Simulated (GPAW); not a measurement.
# Collinear magnetic orders of Fe2 on Ag4 001 with GPAW

Wanted: the moments of Fe2 on Ag4 001 and the energy of each order that was tried.

Calculated with GPAW 26.7.0; PBE; plane waves with GPAW's PAW setups, scalar-relativistic.

## 1. The structure

The cell holds 6 atoms: 4 Ag and 2 Fe. Its edges and angles: a = 2.889 Å, b = 2.889 Å, c = 21.269 Å, α = 90.0°, β = 90.0°, γ = 90.0°. ideal sites on the substrate's mesh, layer spacings from atomic volumes, unrelaxed, 12 A of vacuum. Vacuum lies along c.

## 2. Order 1, typed as ferro ++

The parallel start comes first: it fits the smallest cell, keeps the most symmetry and shows whether parallel moments form.

File order1.py:

```python
import json
import numpy as np
from ase import Atoms
from ase.parallel import paropen, parprint
from gpaw import GPAW

atoms = Atoms(['Ag', 'Ag', 'Ag', 'Ag', 'Fe', 'Fe'],
    cell=[[2.889238, 0.0, 0.0],
         [0.0, 2.889238, 0.0],
         [0.0, 0.0, 21.269]],
    scaled_positions=[[0.0, 0.0, 0.2821],
         [0.5, 0.5, 0.378131],
         [0.0, 0.0, 0.474162],
         [0.5, 0.5, 0.570193],
         [0.0, 0.0, 0.651438],
         [0.5, 0.5, 0.7179]],
    pbc=True,
    magmoms=[0.0, 0.0, 0.0, 0.0, 2.6, 2.6])
atoms.calc = GPAW(mode={'name': 'pw', 'ecut': 450},
    xc='PBE',
    kpts={'size': (18, 18, 1), 'gamma': True},
    occupations={'name': 'fermi-dirac', 'width': 0.05},
    convergence={'density': 1e-05, 'energy': 1e-05},
    maxiter=250,
    mixer={'name': 'pulay', 'beta': 0.03, 'nmaxold': 8, 'weight': 100},
    symmetry={'tolerance': 1e-4},
    txt='order1.txt')
e = atoms.get_potential_energy(force_consistent=True)
res = {'free_energy': e, 'energy_sigma0': atoms.get_potential_energy(), 'fermi_energy': atoms.calc.get_fermi_level()}
res['moments'] = atoms.get_magnetic_moments().tolist()
res['total'] = atoms.get_magnetic_moment()
parprint('site moments (muB):', np.round(res['moments'], 3))
parprint(f"total moment: {res['total']:.3f} muB")
parprint(f'free energy: {e:.6f} eV')
atoms.calc.write('order1.gpw')
with paropen('results.json', 'w') as f:
    json.dump(res, f)
```

Launch:

```sh
$ OMP_NUM_THREADS=1 mpirun -n 8 gpaw python order1.py > order1.log
```

Numbers of over 12 decimals in the logs are rounded to 6 here.

The log of the run:

```text
site moments (muB): [3.000e-03 3.000e-03 1.000e-03 3.900e-02 2.649e+00 2.892e+00]
total moment: 5.798 muB
free energy: -27.121495 eV

--- order1.txt ---
Input parameters:
  mode=PW(ecut=450),
  convergence={'density': 1e-05, 'energy': 1e-05},
  kpts=MonkhorstPack(size=(18, 18, 1), gamma=True),
  maxiter=250,
  mixer=Pulay(name='pulay', nmaxold=8, beta=0.03, weight=100, sigma=0.015, g_ss=None),
  occupations=Occupations(name='fermi-dirac', width=0.05),
  symmetry=Symmetry(tolerance=0.0001),
  xc=XC(name='PBE')

Diagonalizing LCAO Hamiltonian
Converting LCAO to pw mode
   .------.
  /|      |
 * |      |
 | |      |
 | |      |
 | |      |
 | |      |
 | |      |
 | | Fe   |
 | |      |
 | |      |
 Fe|      |
 | | Ag   |
 | |      |
 | |      |
 | |      |
 Ag|      |
 | | Ag   |
 | |      |
 | |      |
 | |      |
 Ag|      |
 | |      |
 | |      |
 | |      |
 | |      |
 | .------.
 |/      /
 *------*

Atoms  # Å, Bohr magnetons
|   | symbol |        x |        y |         z |    initial magnetic moments |
|---|--------|----------|----------|-----------|-----------------------------|
| 0 |     Ag | 0.000000 | 0.000000 |  5.999985 | ( 0.0000,  0.0000,  0.0000) |
| 1 |     Ag | 1.444619 | 1.444619 |  8.042468 | ( 0.0000,  0.0000,  0.0000) |
| 2 |     Ag | 0.000000 | 0.000000 | 10.084952 | ( 0.0000,  0.0000,  0.0000) |
| 3 |     Ag | 1.444619 | 1.444619 | 12.127435 | ( 0.0000,  0.0000,  0.0000) |
| 4 |     Fe | 0.000000 | 0.000000 | 13.855435 | ( 0.0000,  0.0000,  2.6000) |
| 5 |     Fe | 1.444619 | 1.444619 | 15.269015 | ( 0.0000,  0.0000,  2.6000) |

Unit cell  # Å
| periodic |        x |        y |         z |   lengths |    angles |
|----------|----------|----------|-----------|-----------|-----------|
|      yes | 2.889238 | 0.000000 |  0.000000 |  2.889238 | 90.000000 |
|      yes | 0.000000 | 2.889238 |  0.000000 |  2.889238 | 90.000000 |
|      yes | 0.000000 | 0.000000 | 21.269000 | 21.269000 | 90.000000 |

Number of symmetries: 8

BZ-sampling:
  Number of BZ points: 324
  Number of IBZ points: 55

  Monkhorst-Pack size: [18, 18, 1]
  Monkhorst-Pack shift: [0.027778, 0.027778, 0.0]

K-points  # in reciprocal-cell coordinates
|     |                                coordinates |     weight |
|-----|--------------------------------------------|------------|
|   0 | ( -0.00000000,  -0.00000000,   0.00000000) | 0.00308642 |
|   1 | (  0.05555556,  -0.00000000,   0.00000000) | 0.01234568 |
|   2 | (  0.05555556,   0.05555556,   0.00000000) | 0.01234568 |
|   3 | (  0.11111111,  -0.00000000,   0.00000000) | 0.01234568 |
|   4 | (  0.11111111,   0.05555556,   0.00000000) | 0.02469136 |
|   5 | (  0.11111111,   0.11111111,   0.00000000) | 0.01234568 |
|   6 | (  0.16666667,  -0.00000000,   0.00000000) | 0.01234568 |
|   7 | (  0.16666667,   0.05555556,   0.00000000) | 0.02469136 |
|   8 | (  0.16666667,   0.11111111,   0.00000000) | 0.02469136 |
|   9 | (  0.16666667,   0.16666667,   0.00000000) | 0.01234568 |
| ... |                                            |            |
|  54 | (  0.50000000,   0.50000000,   0.00000000) | 0.00308642 |

Plane wave coefficients: 3883
Cutoff: 450.000000 eV

Spin-components: 2 (collinear spins)
Bands:           58
Projectors:      36
Spin-degeneracy: 1
Datatype:        complex128

Parallelization:
  kpt:    8
  domain: 1
  band:   1

Density:
  Valence electrons: 84.0
  Components: 2
  Grid points: [ 15  15 105]
  Charge: 0.0  # |e|

Potential:
  Grid points: [ 15  15 105]

species:
  Ag:
    name:    Silver
    Z:       47.0
    valence: 17
    core:    30
    charge:  0.0  # [|e|]
    compensation charges:
      type: gauss
      rc: 0.40  # [Å]
      lmax: 2
    cutoffs:
      filter: 2.35  # [Å]
      core: 2.19  # [Å]
    projectors
    | kind |    occ | energy [eV] | rcut [Å] |
    |------|--------|-------------|----------|
    |   5s |  1.000 |      -4.401 |    1.286 |
    |   4p |  6.000 |     -58.577 |    1.328 |
    |   5p |  0.000 |      -0.738 |    1.328 |
    |   4d | 10.000 |      -7.446 |    1.180 |
    |    s |        |      22.811 |    1.286 |
    |    d |        |      19.766 |    1.180 |

    Using partial waves for Ag as LCAO basis

  Fe:
    name:    Iron
    Z:       26.0
    valence: 8
    core:    18
    charge:  0.0  # [|e|]
    compensation charges:
      type: gauss
      rc: 0.33  # [Å]
      lmax: 2
    cutoffs:
      filter: 2.06  # [Å]
      core: 2.67  # [Å]
    projectors
    | kind |    occ | energy [eV] | rcut [Å] |
    |------|--------|-------------|----------|
    |   4s |  2.000 |      -5.291 |    1.164 |
    |   4p |  0.000 |      -1.326 |    1.058 |
    |   3d |  6.000 |      -7.505 |    1.058 |
    |    s |        |      21.920 |    1.164 |
    |    p |        |      25.885 |    1.058 |
    |    d |        |      19.706 |    1.058 |

    Using partial waves for Fe as LCAO basis

Reference energy: -647630.214615  # eV

eigensolver:
  PPCG
  Converge bands: occupied
  niter=2

density mixing:
  Pulay-Mixer
  Linear mixing parameters: 0.03
  Old densities: 8
  Fourier metric: weight=100, sigma=0.015

occupation numbers:
  Fermi-Dirac:
    width: 0.0500  # eV

poisson solver:
  ecut: 3600.000000  # eV

xc functional:
  name: PBE with 2 nearest neighbor stencil

convergence criteria:
- Maximum integral of absolute [dens]ity change: 1e-05 electrons / valence electron
- Maximum [total energy] change in last 3 cyles: 1e-05 eV / valence electron
- Maximum integral of absolute [eigenst]ate change: 4e-08 eV^2 / valence electron
maximum number of iterations: 250

SCF iterations
|iter     |      energy | eigst |  dens |  magmom |
|---------|-------------|-------|-------|---------|
|iter:   1|       0s |  -37.703195 | -0.07 |       |  +5.2059|
|iter:   2|       3s |  -50.281149 | -0.70 | -0.68 |  +5.0727|
|iter:   3|       6s |  -28.807140 | -1.37 | -0.77 |  +5.0557|
|iter:   4|       9s |  -28.032913 | -2.59 | -1.18 |  +5.0840|
|iter:   5|      13s |  -27.505229 | -2.19 | -1.25 |  +5.1252|
|iter:   6|      16s |  -27.169461 | -2.39 | -1.35 |  +5.1425|
|iter:   7|      19s |  -27.030953 | -2.22 | -1.45 |  +5.1901|
|iter:   8|      22s |  -26.989381 | -2.86 | -1.54 |  +5.2464|
|iter:   9|      25s |  -27.017721 | -3.78 | -1.68 |  +5.2685|
|iter:  10|      29s |  -27.020349 | -3.10 | -1.70 |  +5.3507|
[... 19 iterations left out ...]
|iter:  30|      91s |  -27.102727c| -6.93 | -3.94 |  +5.7951|
|iter:  31|      94s |  -27.102735c| -7.19 | -4.13 |  +5.7964|
|iter:  32|      97s |  -27.102740c| -7.73c| -4.37 |  +5.7973|
|iter:  33|      99s |  -27.102740c| -8.57c| -4.46 |  +5.7974|
|iter:  34|     100s |  -27.102742c| -7.76c| -4.48 |  +5.7978|
|iter:  35|     102s |  -27.102742c| -8.03c| -4.62 |  +5.7979|
|iter:  36|     104s |  -27.102742c| -8.17c| -4.76 |  +5.7981|
|iter:  37|     105s |  -27.102742c| -8.89c| -4.85 |  +5.7981|
|iter:  38|     107s |  -27.102743c| -7.99c| -4.88 |  +5.7984|
|iter:  39|     108s |  -27.102742c| -8.48c| -5.08c|  +5.7984|

Converged in 39 steps
Energy contributions relative to reference atoms: (reference = -647630.214615)

Energy contributions:
  Kinetic:          16.031948
  Coulomb:         -17.519629
  Zero:              0.956419
  External:          0.000000
  Xc:              -26.552728
  Entropy:          -0.037505
  Spinorbit:         0.000000
  ----------------------------
  Free energy:     -27.121495
  Extrapolated:    -27.102742

dipole moment: (-25.046147, -25.046147, 0.041241)  # |e|*Ang

Total magnetic moment: (0.000000, 0.000000, 5.798370)

Local magnetic moments
|        x |        y |        z |
|----------|----------|----------|
| 0.000000 | 0.000000 | 0.002792 |  # Ag   0
| 0.000000 | 0.000000 | 0.002637 |  # Ag   1
| 0.000000 | 0.000000 | 0.000509 |  # Ag   2
| 0.000000 | 0.000000 | 0.038793 |  # Ag   3
| 0.000000 | 0.000000 | 2.648702 |  # Fe   4
| 0.000000 | 0.000000 | 2.892376 |  # Fe   5

Fermi level: 2.662
Eigenvalues  # (at kpt = [-0.000, -0.000, 0.000])
| band index |      eig [eV] | occ [0-1] |      eig [eV] | occ [0-1] |
|------------|---------------|-----------|---------------|-----------|
|          0 |       -53.204 |     1.000 |       -53.158 |     1.000 |
|        ... |               |           |               |           |
|         36 |        -0.314 |     1.000 |         0.826 |     1.000 |
|         37 |         0.077 |     1.000 |         0.915 |     1.000 |
|         38 |         0.172 |     1.000 |         2.660 |     0.512 |
|         39 |         0.172 |     1.000 |         2.660 |     0.512 |
|         40 |         0.330 |     1.000 |         2.729 |     0.206 |
|         41 |         0.545 |     1.000 |         3.007 |     0.001 |
|         42 |         0.638 |     1.000 |         3.154 |     0.000 |
|         43 |         1.296 |     1.000 |         3.284 |     0.000 |
|         44 |         1.296 |     1.000 |         3.964 |     0.000 |
|         45 |         1.722 |     1.000 |         3.964 |     0.000 |
|         46 |         1.751 |     1.000 |         4.071 |     0.000 |
|         47 |         3.440 |     0.000 |         4.398 |     0.000 |
|         48 |         5.100 |     0.000 |         5.773 |     0.000 |
|         49 |         6.651 |     0.000 |         6.800 |     0.000 |
|         50 |         7.348 |     0.000 |         7.556 |     0.000 |
|        ... |               |           |               |           |
|         57 |        14.462 |     0.000 |        14.619 |     0.000 |

No gap
No difference between direct/indirect transitions
```

Wall time 2 min (8 MPI ranks of AMD EPYC 7B13 (Zen 3), shared host); peak memory 2.1 GiB; 16 min of CPU time.

Spin moment in the augmentation sphere by atom:

```
atom  spin moment in the augmentation sphere (μB)
 Ag1                                         0.00
 Ag2                                         0.00
 Ag3                                         0.00
 Ag4                                         0.04
 Fe5                                         2.65
 Fe6                                         2.89
```

This step gave:

- magnetization: 5.798 μB
- final state: ferromagnetic

After 39 cycles the largest moment stands at 2.89 μB.

(Continued in part 2 of 2.)

[Logs and program files are shortened in this print: banners, set-up blocks, solver, clock and traceback lines can be left out without a mark of their own.]

[Logs are printed without paths, hosts, clocks, repeated set-up lines and the standing remarks that a program may print on its own settings, such as how far it seeks lower states.]

[Hosts, paths, dates, database ids (printed as entryN), source tags and the programs' standing remarks are cut or masked in the printed files.]

[Where a cell is said to come from a database of computed structures, the database is the Materials Project.]
